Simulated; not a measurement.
# The puckered SnS bilayer (AB) between two gates, part 2 of 3

How do the bands of the puckered SnS bilayer (AB) follow a displacement field between two gates?

Plane-wave DFT, PBE-D3(BJ), built-in PAW.

So far. Step 2 (Relaxing the slab): The lattice constant a goes from 4.300 to 4.178 Å.

## Step 3: Gated layer, displacement field 0, start network

The slab is cut off from its images along the normal. Two sheets of opposite charge stand for the gates, so the stack stays neutral in a displacement field; barriers ahead of the sheets keep electrons from leaking to them. The uncharged case sets the zero.

The cell differs from the one that the last finished run ended in (c 47.575 → 46.838 Å).

input.yaml reads:

```yaml
crystal:
  lattice:
    - [4.1783794672, 0.0, 0.0]
    - [0.0, 4.0418279407, 0.0]
    - [0.0, 0.0, 46.8380209556]
  atoms:
    - { symbol: Sn, position: [0.0292678552, 0.0, 0.4088558741] }
    - { symbol: S, position: [0.4669855454, 0.5, 0.4156443626] }
    - { symbol: S, position: [0.9677864851, 0.0, 0.4639570148] }
    - { symbol: Sn, position: [0.5359601143, 0.5, 0.4708309257] }
    - { symbol: Sn, position: [0.0359601143, 0.5, 0.5291690743] }
    - { symbol: S, position: [0.4677864851, 0.0, 0.5360429852] }
    - { symbol: S, position: [0.9669855454, 0.5, 0.5843556374] }
    - { symbol: Sn, position: [0.5292678552, 0.0, 0.5911441259] }
  periodic: [true, true, false]
  symmetry: { detect: true }
kpoints:
  mp_grid: { grid: [18, 18, 1] }
  band_path:
    path:
      - [0, 0, 0]
      - [0.5, 0, 0]
      - [0.5, 0.5, 0]
      - [0, 0, 0]
      - [0, 0.5, 0]
      - [0.5, 0.5, 0]
    npoints: 16
hamiltonian:
  xc: pbe
  dispersion: d3bj
scf:
  occupations: { method: fermi_dirac, width: 0.02585 }
  convergence: { dr2_threshold: 1.0e-10 }
output:
  forces: true
  eigenvalues: true
  dos: { projected: true, e_range: [-3, 3], de: 0.01 }
  write_potential: true
  write_density: true
  volumetric_format: npy
  elf: true
external_charges:
  - { charge: 0, barrier: 10, axis: 3, height: 31.188, sigma: 0.25 }
  - { charge: 0, barrier: 10, axis: 3, height: 15.65, sigma: 0.25 }
```

Command:

```
dft run input.yaml --threads 4 --pin off --max-ram 8192MiB --backend cpu --events-out ev --progress --plain --runs-dir out
```

Numbers of over 12 decimals in the logs are rounded to 6 here.

The program printed:

```text
[...]
Crystal: 8 atoms, lattice volume = 791.014 Å³
Basis set: ecut = 420 eV, 15437 PW (Γ), exchange–correlation on 60×60×640 points (8 copies of the dense FFT grid, shifted against one another)
Bands: 48, of which v1, the nominal top of the filled ones, is band 40 counted from 1 (39 counted from 0)
Symmetry: 4 space group operations
[...]
k-points: 100 of 324 (time reversal used)
[...]
SCF iter   1: F=—  HF=-27710.729513 eV  |F-HF|=—  |Δ(HF+E_count)|=         —  Δρ=8.36e-4  dr2=1.08e-2  ethr=1.77e-3  ⟨swp⟩=16.0  Hψ=34910  notcnv=0  defer=10
[...]
SCF iter  10: F=-27710.731016 eV  HF=-27710.731016 eV  |F-HF|=1.57e-9  |Δ(HF+E_count)|=   6.12e-9  Δρ=1.01e-7  dr2=8.61e-11  ethr=1.00e-12  ⟨swp⟩=22.1  Hψ=51839  notcnv=0
SCF 1 converged in 10 iterations: F = -27710.731016 eV  dr2 = 8.61e-11
[...]
NSCF: frozen V_eff on 81 k-points
SCF converged after 10 iterations
Free energy (F): -27710.731016 eV
[...]
Internal energy: -27710.731016 eV  (E = F + TS)
E sigma→0 (E₀):  -27710.731016 eV
Fermi energy:    -3.808564 eV
[...]
--- Forces (eV/Å), atoms and charges each counted from 1 ---
  atom   1  Sn    -0.00161360     0.00000000     0.01641187
  atom   2  S      0.00057649    -0.00000000    -0.00239553
  atom   3  S      0.00221752    -0.00000000     0.00088719
  atom   4  Sn    -0.00117993     0.00000000     0.00285848
  atom   5  Sn    -0.00117993     0.00000000    -0.00285848
  atom   6  S      0.00221752    -0.00000000    -0.00088719
  atom   7  S      0.00057649    -0.00000000     0.00239553
  atom   8  Sn    -0.00161360     0.00000000    -0.01641187
  external charge   1     0.00000000     0.00000000     0.01638467
  external charge   2     0.00000000     0.00000000    -0.01638343
  max |Σ_I F_I| component, the external charges' with the atoms': 1.24e-6 eV/Å
--- Band table (eV; the first three rows and the last of 100) ---
  k-point 0: bands = [... 36 lower, -6.2829, -6.2736, -4.7617, -4.7112, -3.2068, -1.6203, -1.2071, -0.9928, ... 4 higher]
  k-point 1: bands = [... 36 lower, -6.2580, -6.1557, -4.7679, -4.7354, -3.1820, -1.6078, -1.1619, -0.9413, ... 4 higher]
  k-point 2: bands = [... 36 lower, -6.0912, -5.9329, -4.8118, -4.7884, -3.1054, -1.5773, -1.1299, -1.0159, ... 4 higher]
  k-point 99: bands = [... 36 lower, -6.1842, -6.1842, -6.0876, -6.0876, -1.3617, -1.3617, -1.0365, -1.0365, ... 4 higher]
```

The job ended after 2.5 min (4 threads of Intel Xeon Platinum 8488C (Sapphire Rapids), shared host; peak memory 3.4 GiB; 9.9 min of CPU time).

This step gave:

- gap on the k-mesh: 1.191 eV
- gap along the path: 1.181 eV
- smallest direct gap along the path: 1.181 eV
- gap, the smaller of path and mesh: 1.181 eV
- potential beyond the upper barrier and gate, less the barrier, from the Fermi level: 3.809 eV

Running mean over a fixed 2.8 Å (it still follows the layers) of the planar mean; beyond a gate it holds the 10 eV model barrier. Electron's electrostatic potential energy less the Fermi level against z:

| z (Å) | electron's electrostatic potential energy less the Fermi level (eV) |
| --- | --- |
| 4 | 13.8 |
| 5 | 13.8 |
| 6 | 13.8 |
| 7 | 13.8 |
| 8 | 13.8 |
| 9 | 13.8 |
| 10 | 13.8 |
| 11 | 13.8 |
| 12 | 13.8 |
| 13 | 13.8 |
| 14 | 13.7 |
| 15 | 11.1 |
| 16 | 7.51 |
| 17 | 3.60 |
| 18 | 0.373 |
| 19 | -2.54 |
| 20 | -3.24 |
| 21 | -3.54 |
| 22 | -2.77 |
| 23 | -1.83 |
| 24 | -2.08 |
| 25 | -2.80 |
| 26 | -3.71 |
| 27 | -3.03 |
| 28 | -2.35 |
| 29 | 0.949 |
| 30 | 4.23 |
| 31 | 8.11 |
| 32 | 11.7 |
| 33 | 13.8 |
| 34 | 13.8 |
| 35 | 13.8 |
| 36 | 13.8 |
| 37 | 13.8 |
| 38 | 13.8 |
| 39 | 13.8 |
| 40 | 13.8 |
| 41 | 13.8 |
| 42 | 13.8 |
| 43 | 13.8 |

The density of states has structure finer than the step of the table below, so its rows give means over 0.1 eV, whole bins alone (the curve runs from -3 to 2.26 eV). Peaks (eV: height): -2.67: 10.4, -2.43: 10.1, -1.42: 7.15, -1.09: 13.1, -1.03: 13.5, 1.09: 8.30, 2.20: 7.61.

Density of states against energy, zero at the Fermi level of the run, which the smearing sets inside the gap; means over each step:

| energy (eV) | density of states (states/eV a cell) |
| --- | --- |
| -2.9 | 6.72 |
| -2.8 | 5.71 |
| -2.7 | 7.86 |
| -2.6 | 9.01 |
| -2.5 | 9.36 |
| -2.4 | 8.74 |
| -2.3 | 4.76 |
| -2.2 | 4.94 |
| -2.1 | 3.91 |
| -2.0 | 3.28 |
| -1.9 | 3.11 |
| -1.8 | 3.07 |
| -1.7 | 3.41 |
| -1.6 | 4.50 |
| -1.5 | 6.50 |
| -1.4 | 5.60 |
| -1.3 | 5.67 |
| -1.2 | 5.72 |
| -1.1 | 8.49 |
| -1.0 | 9.26 |
| -0.9 | 2.23 |
| -0.8 | 1.05 |
| -0.7 | 0.718 |
| -0.6 | 0.0955 |
| -0.5 | 0 |
| -0.4 | 0 |
| -0.3 | 0 |
| -0.2 | 0 |
| -0.1 | 0 |
| 0.0 | 0 |
| 0.1 | 0 |
| 0.2 | 0 |
| 0.3 | 0 |
| 0.4 | 0 |
| 0.5 | 0 |
| 0.6 | 0.290 |
| 0.7 | 0.964 |
| 0.8 | 1.29 |
| 0.9 | 1.96 |
| 1.0 | 3.75 |
| 1.1 | 5.82 |
| 1.2 | 4.81 |
| 1.3 | 4.93 |
| 1.4 | 4.52 |
| 1.5 | 4.87 |
| 1.6 | 3.70 |
| 1.7 | 4.14 |
| 1.8 | 4.17 |
| 1.9 | 4.10 |
| 2.0 | 4.55 |
| 2.1 | 5.06 |
| 2.2 | 6.33 |

Projected DOS per atom over height of the atomic layer and energy from the Fermi level. Layers: SnS SnS SnS SnS from below.

Ten even steps from '0' (0.00 states/eV) to '9' (1.09 states/eV), each cell a mean:
```
6446
5335
4444
4664
5555
2332
0110
0000
0000
0000
0000
0000
0110
7777
8448
6776
3443
3333
5445
9889
9999
7777
```
Columns: height of the atomic layer (Å) from 19.3 to 27.5 (not evenly spaced); rows upwards: energy from the Fermi level (eV) from -2.98 to 2.22.

Electronic bands along the path, in eV, zero at the Fermi level of the run, which the smearing sets inside the gap:

| point | band 37 | band 38 | band 39 | band 40 | band 41 | band 42 | band 43 | band 44 |
| --- | --- | --- | --- | --- | --- | --- | --- | --- |
| Γ | -2.47 | -2.46 | -0.95 | -0.90 | 0.60 | 2.19 | 2.60 | 2.82 |
| halfway | -1.58 | -1.46 | -1.11 | -0.95 | 1.09 | 1.19 | 2.11 | 2.31 |
| X | -1.27 | -1.27 | -0.83 | -0.83 | 1.04 | 1.04 | 1.45 | 1.45 |
| halfway | -2.30 | -2.30 | -1.72 | -1.72 | 1.59 | 1.59 | 2.67 | 2.67 |
| S | -2.38 | -2.38 | -2.28 | -2.28 | 2.45 | 2.45 | 2.77 | 2.77 |
| halfway | -1.92 | -1.84 | -1.06 | -1.02 | 1.10 | 1.49 | 2.04 | 2.19 |
| Γ | -2.47 | -2.46 | -0.95 | -0.90 | 0.60 | 2.19 | 2.60 | 2.82 |
| halfway | -1.46 | -1.43 | -1.39 | -1.11 | 1.13 | 1.50 | 1.83 | 2.07 |
| Y | -1.52 | -1.16 | -1.11 | -0.63 | 0.97 | 1.13 | 1.16 | 1.18 |
| halfway | -2.26 | -2.07 | -1.95 | -1.92 | 1.51 | 1.72 | 2.41 | 2.54 |
| S | -2.38 | -2.38 | -2.28 | -2.28 | 2.45 | 2.45 | 2.77 | 2.77 |

Valence density in the ca plane at fractional y = 0.000, with atoms of Sn and S within 0.2 Å of it. It is the smooth field of the valence electrons, not physical close to the nuclei.

Ten steps, logarithmic in the rise over the least value, from '0' (0 e/Å³) to '9' (13 e/Å³), each cell a mean:
```
00000000000000000013688632443343200000000000
00000000000000000012355322344443100001110001
00000000000000000001222111233332100112221112
00000000000000000000011000112211001234432224
00000000000000000000000000001100001244444336
00000000000000000000000000000000001344244336
00000000000000000000011100000000001244444224
00000000000000000001222211111111001234443212
00000000000000000012455421223321000122321111
00000000000000000013688632344443100011110000
00000000000000000024799743344343200000000000
```
Columns run along c (16.0 Å, from fractional 0.24 to 0.58 of the cell), rows up along a (4.2 Å). Atoms in or near the plane, at fractional coordinates: Sn at (0.41, 0.03), S at (0.46, 0.97), S at (0.54, 0.47).

Electrostatic potential energy in the ca plane at fractional y = 0.000, with atoms of Sn and S within 0.2 Å of it. With pseudopotentials it is smooth inside the atoms' cores, unlike the true potential.

Values in eV, 6 rows by 16 columns, each cell a mean:
```
 10  10  10  10   5   0  -3 -13 -14 -12 -35 -14   0  -1  -1  -2
 10  10  10  10   5   0  -1  -6  -7  -3 -11  -3   0  -5  -5  -9
 10  10  10  10   5   0   0  -1  -1  -1  -1  -1  -2 -29 -25 -14
 10  10  10  10   5   0  -1  -3  -3  -1  -1  -1  -2 -30 -26 -13
 10  10  10  10   5   0  -2 -15 -15  -4  -8  -2  -1  -8  -6  -3
 10  10  10  10   5   0  -4  -6  -5 -13 -34 -12  -1  -1  -1  -1
```
Columns run along c (16.0 Å, from fractional 0.24 to 0.58 of the cell; values clipped at the 3rd and 97th percentile), rows up along a (4.2 Å). Atoms in or near the plane, at fractional coordinates: Sn at (0.41, 0.03), S at (0.46, 0.97), S at (0.54, 0.47).

ELF in the ca plane at fractional y = 0.000, with atoms of Sn and S within 0.2 Å of it. It is the smooth field of the valence electrons, not physical close to the nuclei.

Ten even steps from '0' (0.00) to '9' (0.88), each cell a mean:
```
00000000000001479985300225982179720000000000
00000000000000257986433325897798510013321001
00000000000000013566543212688986200368874212
00000000000000000122221100246652002799998423
00000000000000000000000000012210005997589632
00000000000000000000000000000000015993069732
00000000000000000011111100001110004895379733
00000000000000002344332211245542002689888522
00000000000000135775432322589997200367875211
00000000000001368975200224898999510023431000
00000000000001479975100125983389720000100000
```
Columns run along c (16.0 Å, from fractional 0.24 to 0.58 of the cell), rows up along a (4.2 Å). Atoms in or near the plane, at fractional coordinates: Sn at (0.41, 0.03), S at (0.46, 0.97), S at (0.54, 0.47).

The gap, the smaller of path and mesh, is 1.181 eV.

## Step 4: Gated layer, displacement field 0.905 V/nm

input.yaml, as its differences from that of step 3:

```diff
@@ -36,3 +36,2 @@
   eigenvalues: true
-  dos: { projected: true, e_range: [-3, 3], de: 0.01 }
   write_potential: true
@@ -40,5 +39,6 @@
   volumetric_format: npy
-  elf: true
 external_charges:
   - { charge: 0, barrier: 10, axis: 3, height: 31.188, sigma: 0.25 }
+  - { charge: -0.008444, axis: 3, height: 32.688, sigma: 0.5 }
   - { charge: 0, barrier: 10, axis: 3, height: 15.65, sigma: 0.25 }
+  - { charge: 0.008444, axis: 3, height: 14.15, sigma: 0.5 }
```

The program printed:

```text
[...]
Crystal: 8 atoms, lattice volume = 791.014 Å³
Basis set: ecut = 420 eV, 15437 PW (Γ), exchange–correlation on 60×60×640 points (8 copies of the dense FFT grid, shifted against one another)
Bands: 48, of which v1, the nominal top of the filled ones, is band 40 counted from 1 (39 counted from 0)
Symmetry: 2 space group operations
k-points: 100 of 324 (time reversal used)
[...]
SCF iter   1: F=—  HF=-27712.273474 eV  |F-HF|=—  |Δ(HF+E_count)|=         —  Δρ=1.81e-2  dr2=5.61e0  ethr=3.10e-3  ⟨swp⟩=15.2  Hψ=33806  notcnv=0
[...]
SCF iter  17: F=-27710.728193 eV  HF=-27710.728193 eV  |F-HF|=2.84e-10  |Δ(HF+E_count)|=  5.82e-11  Δρ=3.87e-8  dr2=1.31e-11  ethr=1.00e-12  ⟨swp⟩=25.1  Hψ=42071  notcnv=0
SCF 1 converged in 17 iterations: F = -27710.728193 eV  dr2 = 1.31e-11
[...]
WARN: The output density's exchange-correlation potential varies sharply where the density is thin. Do not read a vacuum level from v_tot or v_xc, or from such a field of the output density. On a cell that repeats whose density bears no net charge and no dipole along the vacuum's axis use v_es (v_loc + v_h of the components); under efield.dipole_correction with no amplitude use v_es + v_field, which holds any externa [...]
SCF converged after 17 iterations
Free energy (F): -27710.728193 eV
[...]
Internal energy: -27710.728193 eV  (E = F + TS)
E sigma→0 (E₀):  -27710.728193 eV
Fermi energy:    -3.809004 eV
[...]
--- Forces (eV/Å), atoms and charges each counted from 1 ---
  atom   1  Sn     0.00074579     0.00000000     0.04012539
  atom   2  S     -0.00330906     0.00000000    -0.02594845
  atom   3  S      0.00596958     0.00000000    -0.02260367
  atom   4  Sn    -0.00106017     0.00000000     0.02689630
  atom   5  Sn    -0.00129290     0.00000000     0.02098805
  atom   6  S     -0.00154535     0.00000000    -0.02456052
  atom   7  S      0.00447090     0.00000000    -0.02103762
  atom   8  Sn    -0.00397868     0.00000000     0.00797271
  external charge   1     0.00000000     0.00000000     0.01549658
  external charge   2     0.00000000     0.00000000    -0.00038236
  external charge   3     0.00000000     0.00000000    -0.01732782
  external charge   4     0.00000000     0.00000000     0.00038154
  max |Σ_I F_I| component, the external charges' with the atoms': 1.37e-7 eV/Å
--- Band table (eV; the first three rows and the last of 100) ---
  k-point 0: bands = [... 36 lower, -6.2797, -6.2725, -4.7693, -4.7048, -3.2083, -1.6213, -1.2086, -0.9927, ... 4 higher]
  k-point 1: bands = [... 36 lower, -6.2584, -6.1540, -4.7781, -4.7264, -3.1834, -1.6088, -1.1633, -0.9414, ... 4 higher]
  k-point 2: bands = [... 36 lower, -6.0939, -5.9313, -4.8237, -4.7775, -3.1069, -1.5785, -1.1314, -1.0151, ... 4 higher]
  k-point 99: bands = [... 36 lower, -6.2064, -6.1630, -6.1043, -6.0721, -1.3714, -1.3533, -1.0677, -1.0068, ... 4 higher]
```

Run time: 2.6 min. Hardware: 4 threads; peak memory 2.9 GiB; 10 min of CPU time.

This step gave:

* gap on the k-mesh: 1.189 eV
* gap along the path: 1.180 eV
* smallest direct gap along the path: 1.180 eV
* gap, the smaller of path and mesh: 1.180 eV
* potential beyond the upper barrier and gate, less the barrier, from the Fermi level: 4.169 eV

The electronic bands at the labelled points (eV, zero at the Fermi level of the run, which the smearing sets inside the gap):

| point | band 37 | band 38 | band 39 | band 40 | band 41 | band 42 | band 43 | band 44 |
| --- | --- | --- | --- | --- | --- | --- | --- | --- |
| Γ | -2.47 | -2.46 | -0.96 | -0.90 | 0.60 | 2.19 | 2.60 | 2.82 |
| halfway | -1.58 | -1.46 | -1.11 | -0.95 | 1.09 | 1.19 | 2.11 | 2.31 |
| X | -1.28 | -1.26 | -0.85 | -0.82 | 1.03 | 1.06 | 1.44 | 1.46 |
| halfway | -2.31 | -2.29 | -1.73 | -1.71 | 1.59 | 1.60 | 2.67 | 2.67 |
| S | -2.40 | -2.35 | -2.30 | -2.26 | 2.44 | 2.46 | 2.74 | 2.80 |
| halfway | -1.92 | -1.84 | -1.07 | -1.01 | 1.10 | 1.49 | 2.04 | 2.19 |
| Γ | -2.47 | -2.46 | -0.96 | -0.90 | 0.60 | 2.19 | 2.60 | 2.82 |
| halfway | -1.47 | -1.42 | -1.39 | -1.11 | 1.13 | 1.50 | 1.83 | 2.07 |
| Y | -1.52 | -1.17 | -1.10 | -0.63 | 0.97 | 1.13 | 1.16 | 1.18 |
| halfway | -2.26 | -2.07 | -1.95 | -1.92 | 1.51 | 1.72 | 2.41 | 2.54 |
| S | -2.40 | -2.35 | -2.30 | -2.26 | 2.44 | 2.46 | 2.74 | 2.80 |

The gap, the smaller of path and mesh, is 1.180 eV.

## Step 5: Gated layer, displacement field 1.81 V/nm

input.yaml, as its differences from that of step 4:

```diff
@@ -41,4 +41,4 @@
   - { charge: 0, barrier: 10, axis: 3, height: 31.188, sigma: 0.25 }
-  - { charge: -0.008444, axis: 3, height: 32.688, sigma: 0.5 }
+  - { charge: -0.016888, axis: 3, height: 32.688, sigma: 0.5 }
   - { charge: 0, barrier: 10, axis: 3, height: 15.65, sigma: 0.25 }
-  - { charge: 0.008444, axis: 3, height: 14.15, sigma: 0.5 }
+  - { charge: 0.016888, axis: 3, height: 14.15, sigma: 0.5 }
```

The program printed:

```text
[...]
Crystal: 8 atoms, lattice volume = 791.014 Å³
Basis set: ecut = 420 eV, 15437 PW (Γ), exchange–correlation on 60×60×640 points (8 copies of the dense FFT grid, shifted against one another)
Bands: 48, of which v1, the nominal top of the filled ones, is band 40 counted from 1 (39 counted from 0)
Symmetry: 2 space group operations
k-points: 100 of 324 (time reversal used)
[...]
--- Band table (eV; the first three rows and the last of 100) ---
  k-point 0: bands = [... 36 lower, -6.2716, -6.2692, -4.7861, -4.6913, -3.2128, -1.6242, -1.2132, -0.9923, ... 4 higher]
  k-point 1: bands = [... 36 lower, -6.2591, -6.1493, -4.7972, -4.7106, -3.1879, -1.6118, -1.1675, -0.9417, ... 4 higher]
  k-point 2: bands = [... 36 lower, -6.1017, -5.9265, -4.8438, -4.7607, -3.1112, -1.5821, -1.1359, -1.0131, ... 4 higher]
  k-point 99: bands = [... 36 lower, -6.2296, -6.1429, -6.1219, -6.0575, -1.3824, -1.3461, -1.1005, -0.9787, ... 4 higher]
[key lines of the parts left out:]
SCF converged after 15 iterations
Free energy (F): -27710.719723 eV
Fermi energy:    -3.810317 eV
```

The job ended after 2.6 min (4 threads; peak memory 2.9 GiB).

The gap, the smaller of path and mesh, is 1.174 eV.

## Step 6: Gated layer, displacement field 2.71 V/nm

input.yaml, as its differences from that of step 5:

```diff
@@ -41,4 +41,4 @@
   - { charge: 0, barrier: 10, axis: 3, height: 31.188, sigma: 0.25 }
-  - { charge: -0.016888, axis: 3, height: 32.688, sigma: 0.5 }
+  - { charge: -0.025332, axis: 3, height: 32.688, sigma: 0.5 }
   - { charge: 0, barrier: 10, axis: 3, height: 15.65, sigma: 0.25 }
-  - { charge: 0.016888, axis: 3, height: 14.15, sigma: 0.5 }
+  - { charge: 0.025332, axis: 3, height: 14.15, sigma: 0.5 }
```

The program printed:

```text
[...]
Crystal: 8 atoms, lattice volume = 791.014 Å³
Basis set: ecut = 420 eV, 15437 PW (Γ), exchange–correlation on 60×60×640 points (8 copies of the dense FFT grid, shifted against one another)
Bands: 48, of which v1, the nominal top of the filled ones, is band 40 counted from 1 (39 counted from 0)
Symmetry: 2 space group operations
k-points: 100 of 324 (time reversal used)
[...]
--- Band table (eV; the first three rows and the last of 100) ---
  k-point 0: bands = [... 36 lower, -6.2642, -6.2610, -4.8067, -4.6762, -3.2202, -1.6291, -1.2207, -0.9919, ... 4 higher]
  k-point 1: bands = [... 36 lower, -6.2587, -6.1423, -4.8190, -4.6944, -3.1952, -1.6169, -1.1745, -0.9424, ... 4 higher]
  k-point 2: bands = [... 36 lower, -6.1137, -5.9195, -4.8659, -4.7441, -3.1185, -1.5880, -1.1430, -1.0101, ... 4 higher]
  k-point 99: bands = [... 36 lower, -6.2538, -6.1405, -6.1239, -6.0440, -1.3947, -1.3401, -1.1348, -0.9523, ... 4 higher]
[key lines of the parts left out:]
SCF converged after 17 iterations
Free energy (F): -27710.705608 eV
Fermi energy:    -3.812519 eV
```

The job ended after 2.7 min (4 threads; peak memory 2.9 GiB).

Electronic bands along the path, in eV, zero at the Fermi level of the run, which the smearing sets inside the gap:

| point | band 37 | band 38 | band 39 | band 40 | band 41 | band 42 | band 43 | band 44 |
| --- | --- | --- | --- | --- | --- | --- | --- | --- |
| Γ | -2.45 | -2.45 | -0.99 | -0.86 | 0.59 | 2.18 | 2.59 | 2.82 |
| halfway | -1.59 | -1.48 | -1.10 | -0.95 | 1.09 | 1.18 | 2.10 | 2.32 |
| X | -1.30 | -1.26 | -0.87 | -0.79 | 1.00 | 1.07 | 1.43 | 1.48 |
| halfway | -2.32 | -2.28 | -1.74 | -1.69 | 1.57 | 1.61 | 2.66 | 2.67 |
| S | -2.44 | -2.33 | -2.31 | -2.23 | 2.42 | 2.47 | 2.68 | 2.86 |
| halfway | -1.95 | -1.82 | -1.10 | -0.98 | 1.09 | 1.49 | 2.03 | 2.20 |
| Γ | -2.45 | -2.45 | -0.99 | -0.86 | 0.59 | 2.18 | 2.59 | 2.82 |
| halfway | -1.51 | -1.42 | -1.37 | -1.10 | 1.12 | 1.49 | 1.83 | 2.07 |
| Y | -1.52 | -1.23 | -1.04 | -0.63 | 0.94 | 1.11 | 1.18 | 1.19 |
| halfway | -2.27 | -2.07 | -1.94 | -1.90 | 1.51 | 1.71 | 2.42 | 2.53 |
| S | -2.44 | -2.33 | -2.31 | -2.23 | 2.42 | 2.47 | 2.68 | 2.86 |

The gap, the smaller of path and mesh, is 1.164 eV.

(Part 2 of 3 ends here.)

[Logs are printed without paths, hosts, clocks, repeated set-up lines and the standing remarks that a program may print on its own settings, such as how far it seeks lower states.]

[Hosts, paths, dates, database ids (printed as entryN), source tags and the programs' standing remarks are cut or masked in the printed files.]

[Maps of the electrostatic potential energy from the program leave out the sawtooth potential of an applied field or a dipole correction, so their vacuum need not be flat; planar profiles and work functions include it.]

[The density of states shown here was stored with 400 of the rows of the run's finer table, so its peaks can read low, often by over a quarter, or be missed, and its means over a window can be off by a tenth or more.]
